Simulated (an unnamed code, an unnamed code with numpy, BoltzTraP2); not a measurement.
## ZnPbO2 (invented, CuAu-ordered zincblende type): hole mobility, acoustic against temperature, fitted and tested on a withheld row

System: ZnPbO2 (invented, CuAu-ordered zincblende type), 1 Zn, 1 Pb and 2 O in the cell, space group P-4m2. Cell as run: a = 3.596, b = 3.596, c = 5.136 Å, angles 90.0, 90.0, 90.0°, 4 atoms. From the study “ZnPbO2 (invented, CuAu-ordered zincblende type): polar coupling, polarons and model mobilities”.

Method: DFT PBE, scalar-relativistic, plane waves, PAW (unnamed code). Settings shared by all rows: cutoff 420 eV. The relaxation-time mobilities include in-scattering, computed again from the inputs after a first pass without it. The continuum model cannot tell whether a carrier traps itself on a few atoms, as holes do in many halides and oxides. Two models stand side by side: the polaron model dresses the carrier and counts polar modes alone, while the relaxation-time model keeps the bare mass and adds acoustic and impurity scattering, so their mobilities need not agree. Hellwarth's formula also reads low where kT is well under the phonon energy, by about 3kT/2ħω. These are closed-form models on parabolic, isotropic bands, good for trends.

Models at n = N_ionised = 1e16 cm^-3; no intervalley or optical deformation scattering.

The table, with one value held back:

```
temperature (K)  hole mobility, acoustic (cm²/Vs)
            100                              3020
            150                              1640
            200                              1070
            300                               581
            400                               377
            500                                 ?
            700                               163
```

Fit the rows given and predict the hole mobility, acoustic at temperature = 500 K.

**Law.** Phonon-limited mobilities often follow a power of the temperature over a limited range, a straight line of ln μ against ln T. Only rows from 200 K up are used. In symbols, ln μ = c0 + c1 ln T, with hole mobility, acoustic in cm²/Vs.

**Fit.** Least squares on 4 rows: the means are 5.88617 for ln T and 6.09155 for ln μ; the sums about the means are Sxx = 0.832076 and Sxy = -1.24964. So c1 = Sxy/Sxx = -1.5018 and c0 = 6.09155 − c1 × 5.88617 = 14.932.

```
temperature (K)    ln T    ln μ  computed     fit  computed − fit
            200  5.2983  6.9754      1070  1069.6             0.4
            300  5.7038  6.3648       581   581.7            -0.7
            400  5.9915  5.9322       377   377.6            -0.6
            700  6.5511  5.0938       163   163.0             0.0
```

The exponent is c1 = -1.5, so μ goes as T^-1.5 over this range. This recovers the T^(−3/2) law that the deformation-potential formula has built in.

**Prediction.** At temperature = 500 K, ln T = 6.2146, the fit gives ln μ = 5.5989, so the law predicts 270.1 cm²/Vs. The computed value is 270 cm²/Vs, within one unit of its last digit of the prediction. The row lies between fitted rows, so this is an interpolation.

Wall times in the study that this comes from, which may hold more runs than are used here (PBE, ZnPbO2, 4 atoms), all on 2 threads of Intel Xeon 6975P-C (Granite Rapids), shared host:

| program | run | k-mesh | cutoff | dense mesh | runs | wall time |
| --- | --- | --- | --- | --- | --- | --- |
| unnamed code | SCF | 6×6×4 | 420 eV | – | 1 | 1.1 s |
| unnamed code | cell relaxation | 6×6×4 | 420 eV | – | 1 | 12 s |
| unnamed code | cell relaxation | 10×10×8 | 420 eV | – | 3 | 32 to 39 s each |
| unnamed code | SCF, dense-mesh levels and bands, from a saved state | 10×10×8 | 420 eV | 16×16×12 | 1 | 17 s |
| unnamed code | SCF and states at listed k-points, from a saved state | 10×10×8 | 420 eV | – | 1 | 13 s |
| BoltzTraP2 | BoltzTraP2 interpolation and integration | – | – | 16×16×12 | 1 | 3.2 s |
| unnamed code | relaxation of atoms and states at listed k-points | 8×8×6 | 420 eV | – | 6 | 9.3 to 23 s each |
| unnamed code | SCF | 8×8×6 | 420 eV | – | 2 | 7.8 to 19 s each |
| unnamed code | relaxation of atoms | 8×8×6 | 420 eV | – | 1 | 44 s |
| unnamed code | DFPT phonons | 10×10×8 | 420 eV | – | 1 | 3.4 min |

[Launcher and loader lines and one remark on files are left out of these logs.]

[Logs are printed without paths, hosts, clocks, repeated set-up lines and the standing remarks that a program may print on its own settings, such as how far it seeks lower states.]

[Hosts, paths, dates, database ids (printed as entryN), source tags and the programs' standing remarks are cut or masked in the printed files.]
